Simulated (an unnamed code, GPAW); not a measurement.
# 1T-CaCl2 bilayer, AA in an electric field

How does 1T-CaCl2 bilayer, AA screen a perpendicular field?

Calculated with GPAW 26.7.0 and the unnamed code; unnamed-code plane waves; layer without images along its normal, relaxation of atoms and in-plane cell, with D3(BJ) dispersion; PAW set soft_1, in the first sound run; inputs show where later runs differ.

## (1) The starting structure

The cell holds 6 atoms: 4 Cl and 2 Ca. Its edges and angles: a = 3.762 Å, b = 3.762 Å, c = 23.595 Å, α = 90.0°, β = 90.0°, γ = 120.0°. Regions: layer 1: 1T-CaCl2, 3 atoms (2 Cl and 1 Ca); layer 2: 1T-CaCl2, 3 atoms (2 Cl and 1 Ca). Vacuum lies along c.

## (2) Relaxation

Forces are removed first; all later runs use this geometry.

input.yaml

```yaml
crystal:
  lattice:
    - [3.762452, 0.0, 0.0]
    - [-1.881226, 3.2583790125, 0.0]
    - [0.0, 0.0, 23.5946283213]
  atoms:
    - { symbol: Cl, position: [0.6666666667, 0.3333333333, 0.2966776973] }
    - { symbol: Ca, position: [0.0, 0.0, 0.3654923893] }
    - { symbol: Cl, position: [0.3333333333, 0.6666666667, 0.4343070813] }
    - { symbol: Cl, position: [0.6666666667, 0.3333333333, 0.5656929187] }
    - { symbol: Ca, position: [0.0, 0.0, 0.6345076107] }
    - { symbol: Cl, position: [0.3333333333, 0.6666666667, 0.7033223027] }
  periodic: [true, true, false]
kpoints:
  mp_grid: { grid: [9, 9, 1] }
hamiltonian:
  xc: pbe
  dispersion: d3bj
  pseudopotentials: { kind: paw, paw: { folder: soft_1 } }
scf:
  occupations: { method: fermi_dirac, width: 0.05 }
relax:
  f_tol: 0.01
  max_steps: 90
  cell: {}
```

On the command line:

```
dft run input.yaml --threads 4 --pin off --max-ram 8192MiB --backend cpu --events-out ev --progress --plain --runs-dir out
```

Numbers of over 12 decimals in the logs are rounded to 6 here.

Log:

```text
Warning: crystal.periodic: the lattice vector that does not repeat stood 0.000° off the slab's normal, 23.595 Å along it as the deck builds it. The run solves the slab on a vector along the normal, 42.989 Å long, with every atom where it was (on the deck's vector they left 14.00 Å outside them, and the widest stretch free of ions among them is 3.10 Å). A fractional position that the run reports is one of the run's ce [...]
crystal.periodic: the lattice vector that does not repeat stood 0.000° off the slab's normal, 23.595 Å along it as the deck builds it. The run solves the slab on a vector along the normal, 42.989 Å long, with every atom where it was (on the deck's vector they left 14.00 Å outside them, and the widest stretch free of ions among them is 3.10 Å). A fractional position that the run reports is one of the run's cell, which [...]
Engine: dft, x86_64-unknown-linux-gnu
Pseudopotentials: kind: paw
Pseudopotential: Cl, paw, valence charge 7, recommended cutoff 420 eV (normal), soft_1/Cl.paw
Pseudopotential: Ca, paw, valence charge 10, recommended cutoff 420 eV (normal), soft_1/Ca.paw
Functional definition: PBE
  parameter kappa = 0.804
  parameter beta = 0.066725
  exchange = pbe_x(kappa = kappa, mu = beta*pi^2/3)
  correlation = pbe_c(beta = beta)
Crystal: 6 atoms, lattice volume = 527.027 Å³
Basis set: ecut = 420 eV, 10319 PW (Γ), exchange–correlation on 54×54×576 points (8 copies of the dense FFT grid, shifted against one another)
Bands: 30, of which v1, the nominal top of the filled ones, is band 24 counted from 1 (23 counted from 0)
Symmetry: 12 space group operations
Space group: P-3m1 (ITA 164), of the structure as read, at distance tolerance 8.1e-5 Å
k-points: 12 of 81
Non-local potential: Cl, projectors of the file, l = 0: 2, l = 1: 2, l = 2: 1
Non-local potential: Ca, projectors of the file, l = 0: 3, l = 1: 2, l = 2: 2
PAW form: soft (Blöchl's): semilocal exchange-correlation on the pseudo side does not see the compensation charge
PAW one-centre angular grid: Cl, 110 points (default); XC on 64 Gauss nodes
PAW one-centre angular grid: Ca, 110 points (default); XC on 64 Gauss nodes
Initial density: superposition of atomic densities (neutral atoms: chi_scale 0, normalization atom)
Initial wavefunctions: pseudopotential atomic-orbital guess
Functional: x = pbe(κ = 0.804, μ = 0.219515), c = pbe(β = 0.066725)
SCF iter   1: F=—  HF=-7967.193058 eV  |F-HF|=—  |Δ(HF+E_count)|=         —  Δρ=1.47e-2  dr2=1.92e0  ethr=3.10e-3  ⟨swp⟩=26.4  Hψ=4138  notcnv=0
preconditioner: auto → Resta (q_TF=auto, 1.830 Å⁻¹)  ε∞=1.5  [insulator: Δε(μ)=5.297 eV  Ē_g=14.850 eV  σ=0.050 eV  W_gap=1.00  n_scr=24 (ndim 8)  ℏωp=10.7 eV  f_vac=0.691  D(μ)=0.00/eV (n_scr^D=0)  ε∞_Penn≈1.5  vacuum switching on, ρ_ref=1.6e-2 e/Å³]
SCF iter   2: F=—  HF=-7966.700474 eV  |F-HF|=—  |Δ(HF+E_count)|=   4.93e-1  Δρ=5.74e-3  dr2=1.61e-1  ethr=3.10e-3  ⟨swp⟩=2.7  Hψ=661  notcnv=0  defer=23
SCF iter   3: F=—  HF=-7966.737201 eV  |F-HF|=—  |Δ(HF+E_count)|=   3.67e-2  Δρ=2.23e-3  dr2=2.26e-2  ethr=3.36e-4  ⟨swp⟩=3.6  Hψ=606  notcnv=0  defer=24
SCF iter   4: F=—  HF=-7966.753210 eV  |F-HF|=—  |Δ(HF+E_count)|=   1.60e-2  Δρ=3.52e-4  dr2=8.77e-4  ethr=4.71e-5  ⟨swp⟩=2.9  Hψ=765  notcnv=0  defer=24
SCF iter   5: F=—  HF=-7966.753148 eV  |F-HF|=—  |Δ(HF+E_count)|=   6.16e-5  Δρ=1.38e-4  dr2=1.53e-4  ethr=1.83e-6  ⟨swp⟩=3.1  Hψ=681  notcnv=0  defer=24
SCF iter   6: F=—  HF=-7966.753174 eV  |F-HF|=—  |Δ(HF+E_count)|=   2.62e-5  Δρ=3.28e-5  dr2=1.08e-5  ethr=3.18e-7  ⟨swp⟩=3.5  Hψ=756  notcnv=0  defer=24
SCF iter   7: F=—  HF=-7966.753344 eV  |F-HF|=—  |Δ(HF+E_count)|=   1.69e-4  Δρ=1.62e-5  dr2=1.87e-6  ethr=2.25e-8  ⟨swp⟩=3.7  Hψ=803  notcnv=0  defer=24
SCF iter   8: F=—  HF=-7966.753344 eV  |F-HF|=—  |Δ(HF+E_count)|=   1.26e-7  Δρ=5.18e-6  dr2=2.47e-7  ethr=3.89e-9  ⟨swp⟩=3.2  Hψ=819  notcnv=0  defer=24
SCF iter   9: F=-7966.753344 eV  HF=-7966.753344 eV  |F-HF|=5.65e-9  |Δ(HF+E_count)|=   1.41e-8  Δρ=1.52e-6  dr2=2.23e-8  ethr=2.08e-10  ⟨swp⟩=6.3  Hψ=1570  notcnv=0
SCF 1 converged in 9 iterations: F = -7966.753344 eV  dr2 = 2.23e-8
  greatest PAW one-centre occupation: 0.995 electrons in one spin orbital (limit 2), on the Ca atom at site 4 (counted from 0), in its partial waves of l = 0
relax step   1: F+E_penalty+E_count = -7966.75334366 eV  Δ(F+E_penalty+E_count) = +0.000e0 eV  max|allowed force component| = 3.346e-1 eV/Å  Δτ_max = 0.0000 Å  P = +4.815 N/m  Ω = 527.027 Å³  fix = [c, alpha, beta]  reactions: c +0.000 N/m  (9 SCF iters, dr2 threshold 1.00e-7 eV, accepted)
Crystal: 6 atoms, lattice volume = 575.706 Å³
Basis set: ecut = 420 eV, 11399 PW (Γ), exchange–correlation on 54×54×576 points (8 copies of the dense FFT grid, shifted against one another)
Initial density: handed on by an earlier stage of this run
Initial wavefunctions: those handed on with the density
iter 1 solved again at ethr=2.90e-4 eV; its pass at ethr=3.10e-3 eV (dr2=1.39e-1 eV) is discarded
SCF iter   1: F=—  HF=-7967.093875 eV  |F-HF|=—  |Δ(HF+E_count)|=         —  Δρ=3.27e-3  dr2=1.40e-1  ethr=2.90e-4  ⟨swp⟩=2.6  Hψ=3107  notcnv=0
preconditioner: auto → Resta (q_TF=auto, 1.803 Å⁻¹)  ε∞=1.7  [insulator: Δε(μ)=5.599 eV  Ē_g=10.614 eV  σ=0.050 eV  W_gap=1.00  n_scr=24 (ndim 8)  ℏωp=8.8 eV  f_vac=0.710  D(μ)=0.00/eV (n_scr^D=0)  ε∞_Penn≈1.7  vacuum switching on, ρ_ref=8.2e-3 e/Å³]
SCF iter   2: F=—  HF=-7967.060588 eV  |F-HF|=—  |Δ(HF+E_count)|=   3.33e-2  Δρ=1.47e-3  dr2=1.33e-2  ethr=2.90e-4  ⟨swp⟩=3.9  Hψ=817  notcnv=0  defer=4
SCF iter   3: F=—  HF=-7967.058751 eV  |F-HF|=—  |Δ(HF+E_count)|=   1.84e-3  Δρ=5.60e-4  dr2=2.33e-3  ethr=2.77e-5  ⟨swp⟩=2.6  Hψ=667  notcnv=0  defer=4
SCF iter   4: F=—  HF=-7967.058884 eV  |F-HF|=—  |Δ(HF+E_count)|=   1.33e-4  Δρ=1.18e-4  dr2=5.74e-5  ethr=4.86e-6  ⟨swp⟩=2.8  Hψ=694  notcnv=0  defer=4
SCF iter   5: F=—  HF=-7967.059061 eV  |F-HF|=—  |Δ(HF+E_count)|=   1.77e-4  Δρ=3.81e-5  dr2=1.43e-5  ethr=1.20e-7  ⟨swp⟩=3.1  Hψ=754  notcnv=0  defer=4
SCF iter   6: F=—  HF=-7967.059059 eV  |F-HF|=—  |Δ(HF+E_count)|=   2.55e-6  Δρ=9.01e-6  dr2=7.11e-7  ethr=2.99e-8  ⟨swp⟩=3.3  Hψ=776  notcnv=0  defer=4
SCF iter   7: F=-7967.059059 eV  HF=-7967.059059 eV  |F-HF|=4.64e-8  |Δ(HF+E_count)|=   6.77e-8  Δρ=4.04e-6  dr2=5.63e-8  ethr=1.25e-9  ⟨swp⟩=6.1  Hψ=1536  notcnv=0
SCF 2 converged in 7 iterations: F = -7967.059059 eV  dr2 = 5.63e-8
[...]
SCF iter   2: F=—  HF=-7967.147724 eV  |F-HF|=—  |Δ(HF+E_count)|=   9.69e-3  Δρ=1.92e-3  dr2=1.79e-2  ethr=2.71e-4  ⟨swp⟩=4.6  Hψ=677  notcnv=0
SCF iter   3: F=—  HF=-7967.151164 eV  |F-HF|=—  |Δ(HF+E_count)|=   3.44e-3  Δρ=8.89e-4  dr2=3.86e-3  ethr=3.72e-5  ⟨swp⟩=2.5  Hψ=670  notcnv=0  defer=2
SCF iter   4: F=—  HF=-7967.152485 eV  |F-HF|=—  |Δ(HF+E_count)|=   1.32e-3  Δρ=1.41e-4  dr2=1.36e-4  ethr=8.04e-6  ⟨swp⟩=2.4  Hψ=593  notcnv=0  defer=2
SCF iter   5: F=—  HF=-7967.152619 eV  |F-HF|=—  |Δ(HF+E_count)|=   1.35e-4  Δρ=5.22e-5  dr2=1.25e-5  ethr=2.84e-7  ⟨swp⟩=3.4  Hψ=760  notcnv=0  defer=2
SCF iter   6: F=—  HF=-7967.152626 eV  |F-HF|=—  |Δ(HF+E_count)|=   6.88e-6  Δρ=1.29e-5  dr2=9.65e-7  ethr=2.60e-8  ⟨swp⟩=2.8  Hψ=664  notcnv=0  defer=2
SCF iter   7: F=-7967.152626 eV  HF=-7967.152626 eV  |F-HF|=1.24e-10  |Δ(HF+E_count)|=   2.08e-7  Δρ=3.27e-6  dr2=6.20e-8  ethr=1.25e-9  ⟨swp⟩=6.2  Hψ=1613  notcnv=0
SCF 3 converged in 7 iterations: F = -7967.152626 eV  dr2 = 6.20e-8
relax step   3: F+E_penalty+E_count = -7967.15262632 eV  Δ(F+E_penalty+E_count) = -9.357e-2 eV  max|allowed force component| = 8.419e-2 eV/Å  Δτ_max = 0.1951 Å  P = +1.103 N/m  Ω = 602.003 Å³  energy of the carried Pulay correction = -3.226e-4 eV  fix = [c, alpha, beta]  reactions: c +0.000 N/m  (7 SCF iters, dr2 threshold 6.00e-7 eV, accepted)
[...]
relax step   4: F+E_penalty+E_count = -7967.16405656 eV  Δ(F+E_penalty+E_count) = -1.143e-2 eV  max|allowed force component| = 4.141e-2 eV/Å  Δτ_max = 0.1724 Å  P = +0.104 N/m  Ω = 617.015 Å³  energy of the carried Pulay correction = -3.822e-4 eV  fix = [c, alpha, beta]  reactions: c +0.000 N/m  (6 SCF iters, dr2 threshold 6.00e-7 eV, accepted)
[...]
relax step   5: F+E_penalty+E_count = -7967.16661861 eV  Δ(F+E_penalty+E_count) = -2.562e-3 eV  max|allowed force component| = 8.202e-3 eV/Å  Δτ_max = 0.0478 Å  P = +0.001 N/m  Ω = 618.543 Å³  energy of the carried Pulay correction = -3.882e-4 eV  fix = [c, alpha, beta]  reactions: c +0.000 N/m  (6 SCF iters, dr2 threshold 1.07e-7 eV, accepted)
[...]
relax step   6: F+E_penalty+E_count = -7967.16675584 eV  Δ(F+E_penalty+E_count) = -1.372e-4 eV  max|allowed force component| = 2.131e-3 eV/Å  Δτ_max = 0.0138 Å  P = +0.007 N/m  Ω = 618.189 Å³  energy of the carried Pulay correction = -3.868e-4 eV  fix = [c, alpha, beta]  reactions: c +0.000 N/m  (8 SCF iters, accepted)
Basis set: ecut = 420 eV, 12035 PW (Γ), exchange–correlation on 60×60×576 points (8 copies of the dense FFT grid, shifted against one another)
Initial wavefunctions: pseudopotential atomic-orbital guess (no wavefunctions were taken with the density)
iter 1 solved again at ethr=4.97e-6 eV; its pass at ethr=3.10e-3 eV (dr2=2.39e-3 eV) is discarded
SCF iter   1: F=—  HF=-7967.166875 eV  |F-HF|=—  |Δ(HF+E_count)|=         —  Δρ=4.70e-5  dr2=1.25e-6  ethr=4.97e-6  ⟨swp⟩=4.9  Hψ=5171  notcnv=0
eigensolver tolerance schedule: the retry pair's looser diagonalisation over-reported the residual by 1901.69 of it (diagonalisation noise at an unbounded share of the residual, at the tolerance the schedule requests for it); recorded, not acted on — ethr = c·dr2/N_el stays at c = 1.0e-1
preconditioner: auto → Resta (q_TF=auto, 1.782 Å⁻¹)  ε∞=1.6  [insulator: Δε(μ)=5.541 eV  Ē_g=10.523 eV  σ=0.050 eV  W_gap=1.00  n_scr=30 (ndim 8)  ℏωp=8.4 eV  f_vac=0.722  D(μ)=0.00/eV (n_scr^D=0)  ε∞_Penn≈1.6  vacuum switching on, ρ_ref=8.0e-3 e/Å³]
SCF iter   2: F=—  HF=-7967.167271 eV  |F-HF|=—  |Δ(HF+E_count)|=   3.96e-4  Δρ=2.36e-5  dr2=3.61e-7  ethr=2.61e-9  ⟨swp⟩=3.9  Hψ=1015  notcnv=0
SCF iter   3: F=—  HF=-7967.167352 eV  |F-HF|=—  |Δ(HF+E_count)|=   8.11e-5  Δρ=7.11e-6  dr2=7.21e-8  ethr=7.52e-10  ⟨swp⟩=3.0  Hψ=794  notcnv=0
SCF iter   4: F=—  HF=-7967.167365 eV  |F-HF|=—  |Δ(HF+E_count)|=   1.33e-5  Δρ=7.78e-7  dr2=4.36e-9  ethr=1.50e-10  ⟨swp⟩=3.2  Hψ=782  notcnv=0
SCF iter   5: F=—  HF=-7967.167365 eV  |F-HF|=—  |Δ(HF+E_count)|=   1.12e-7  Δρ=1.88e-7  dr2=1.98e-10  ethr=9.08e-12  ⟨swp⟩=3.2  Hψ=775  notcnv=0
SCF iter   6: F=—  HF=-7967.167365 eV  |F-HF|=—  |Δ(HF+E_count)|=   3.75e-9  Δρ=5.39e-8  dr2=3.63e-11  ethr=1.00e-12  ⟨swp⟩=2.8  Hψ=821  notcnv=0
SCF iter   7: F=-7967.167365 eV  HF=-7967.167365 eV  |F-HF|=6.66e-10  |Δ(HF+E_count)|=  1.67e-10  Δρ=2.70e-8  dr2=6.27e-12  ethr=1.00e-12  ⟨swp⟩=8.4  Hψ=2052  notcnv=0
SCF 7 converged in 7 iterations: F = -7967.167365 eV  dr2 = 6.27e-12
relax step   7: F+E_penalty+E_count = -7967.16736543 eV  Δ(F+E_penalty+E_count) = -6.096e-4 eV  max|allowed force component| = 2.148e-3 eV/Å  Δτ_max = 0.0000 Å  P = +0.011 N/m  Ω = 618.189 Å³  fix = [c, alpha, beta]  reactions: c +0.000 N/m  stress off target by 1.11e-2 N/m on what of the cell is left free  SCF on the basis re-selected at this cell (its energy is not comparable with the rows above)  (7 SCF iters)
basis re-selected at this cell: Δ(F+E_penalty+E_count) = -6.096e-4 eV, ΔP = +0.004 N/m vs the last step (what re-selecting the basis moved, of the pressure what is left beyond the Pulay correction that the steps carried, after the strain that the cell walked since its last selection, with what the two solves' SCF thresholds leave and, on support functions, any second-order correction that the steps lacked; it is no measure of the basis error at this ecutwfc). The dense FFT grid was sized anew with the basis: this SCF ran on 30×30×288 points, the steps before it on 27×27×288, so part of this shift can come from that change (see relax.cell in the input reference). [rest of the remark cut]
SCF converged after 7 iterations
Free energy (F): -7967.167365 eV
Harris-Foulkes:  -7967.167365 eV  (|F-HF|=6.66e-10)
Internal energy: -7967.167365 eV  (E = F + TS)
E sigma→0 (E₀):  -7967.167365 eV
Fermi energy:    -5.249937 eV
--- Per-component energies (eV) ---
  E_band       = -893.553054
  E_kinetic    = 1121.742121
  E_local      = -106531.600361  (includes V_loc(G=0)·N_el)
  E_nonlocal   = 304.940868
  E_hartree    = 52577.526885
  E_xc         = -688.852141
  E_vxc        = -787.549823  (∫ρ·V_xc dr)
  E_paw        = -4367.391635  (= ΣΔE_a)
  E_vpaw       = -156.139913  (= ΣTr[D̂ρ^β])
  E_aug_tail   = 0.000411  (compensation charges beyond the density's cutoff)
  E_ewald      = 49617.539268
  E_disp       = -1.072781  (pairwise vdW)
  E_smearing   = -0.000000  (= −TS)
  E_closure    = -0.000000  (closes the sum)
  Σ components = -7967.167365   (vs F -7967.167365, Δ=0.00e0)
--- Forces (eV/Å), atoms counted from 1 ---
  atom   1  Cl    -0.00000000    -0.00000000    -0.00214820
  atom   2  Ca    -0.00000000     0.00000000     0.00147909
  atom   3  Cl     0.00000000     0.00000000    -0.00102669
  atom   4  Cl     0.00000000    -0.00000000     0.00102669
  atom   5  Ca     0.00000000    -0.00000000    -0.00147909
  atom   6  Cl    -0.00000000     0.00000000     0.00214820
  max |Σ_I F_I| component: 2.31e-18 eV/Å
--- 2D stress c σ (N/m, compression-positive) ---
        0.011054       0.000000       0.000000
        0.000000       0.011054      -0.000000
        0.000000      -0.000000       0.000000
  P = ½ c Tr σ = 0.0111 N/m
--- Relaxed structure (6 steps of the walk, 6 accepted, 1 SCFs on fresh bases) ---
  F+E_penalty+E_count = -7967.16736543 eV   max|allowed force component| = 2.148e-3 eV/Å   (the final SCF, on the basis selected at the relaxed cell)
  cell:  # Å, volume = 618.1892 Å³
    - [4.074886, 0.0, 0]
    - [-2.037443, 3.528955, 0]
    - [0, 0, 42.989257]
  atoms:
    - { symbol: Cl, position: [0.666667, 0.333333, 0.174519] }
    - { symbol: Ca, position: [0, 0, 0.207444] }
    - { symbol: Cl, position: [0.333333, 0.666667, 0.240196] }
    - { symbol: Cl, position: [0.666667, 0.333333, 0.308654] }
    - { symbol: Ca, position: [0, 0, 0.341405] }
    - { symbol: Cl, position: [0.333333, 0.666667, 0.374331] }
```

The job ended after 29 s (4 threads of Intel Xeon Platinum 8375C at 2.90GHz (Ice Lake), shared host; peak memory 0.97 GiB; 99 s of CPU time).

Relaxation path:

```tsv
step	energy less that of the first step (eV)	largest force component (eV/Å)	volume (Å³)
1	0.0000	0.3346	527.03
2	-0.3057	0.2820	575.71
3	-0.3993	0.0842	602.00
4	-0.4107	0.0414	617.01
5	-0.4133	0.0082	618.54
6	-0.4134	0.0021	618.19
7*	-0.4140	0.0021	618.19
```

Relaxation steps marked * repeat the geometry before them on a plane-wave basis chosen anew for their cell, so energy and pressure can jump there.

Forces are held to the 12 operations that the run works with; a distortion that breaks them can't arise in this run.

```tsv
cell as run	before	after	change
a (Å)	3.762	4.075	+8.3 %
b (Å)	3.762	4.075	+8.3 %
```

The atoms that moved most (Å, along periodic axes as changes of fractional coordinates times the final cell, across vacuum about the mean position):

```tsv
atom	dx	dy	dz	length
Cl6	0.000	0.000	-0.502	0.502
Cl1	0.000	0.000	0.502	0.502
Ca2	0.000	0.000	0.294	0.294
Ca5	0.000	0.000	-0.294	0.294
Cl3	0.000	0.000	0.079	0.079
Cl4	0.000	0.000	-0.079	0.079
```

The relaxed structure:

```cif
data_structure
_symmetry_space_group_name_H-M 'P 1'
_symmetry_Int_Tables_number 1
_cell_length_a 4.0749
_cell_length_b 4.0749
_cell_length_c 42.9893
_cell_angle_alpha 90.000
_cell_angle_beta 90.000
_cell_angle_gamma 120.000
_cell_volume 618.19
loop_
_atom_site_label
_atom_site_type_symbol
_atom_site_fract_x
_atom_site_fract_y
_atom_site_fract_z
_atom_site_occupancy
Cl1 Cl 0.66667 0.33333 0.17452 1
Ca2 Ca 0.00000 0.00000 0.20744 1
Cl3 Cl 0.33333 0.66667 0.24020 1
Cl4 Cl 0.66667 0.33333 0.30865 1
Ca5 Ca 0.00000 0.00000 0.34141 1
Cl6 Cl 0.33333 0.66667 0.37433 1
```

This step gave:

```
free energy         : -7967.1674 eV
gap by band count   : 5.541 eV
symmetry operations : 12
```

The relaxation lowered the energy of the cell by 0.414 eV.

(Part 1 of 3 ends here.)

[Logs are printed without paths, hosts, clocks, repeated set-up lines and the standing remarks that a program may print on its own settings, such as how far it seeks lower states.]

[Hosts, paths, dates, database ids (printed as entryN), source tags and the programs' standing remarks are cut or masked in the printed files.]
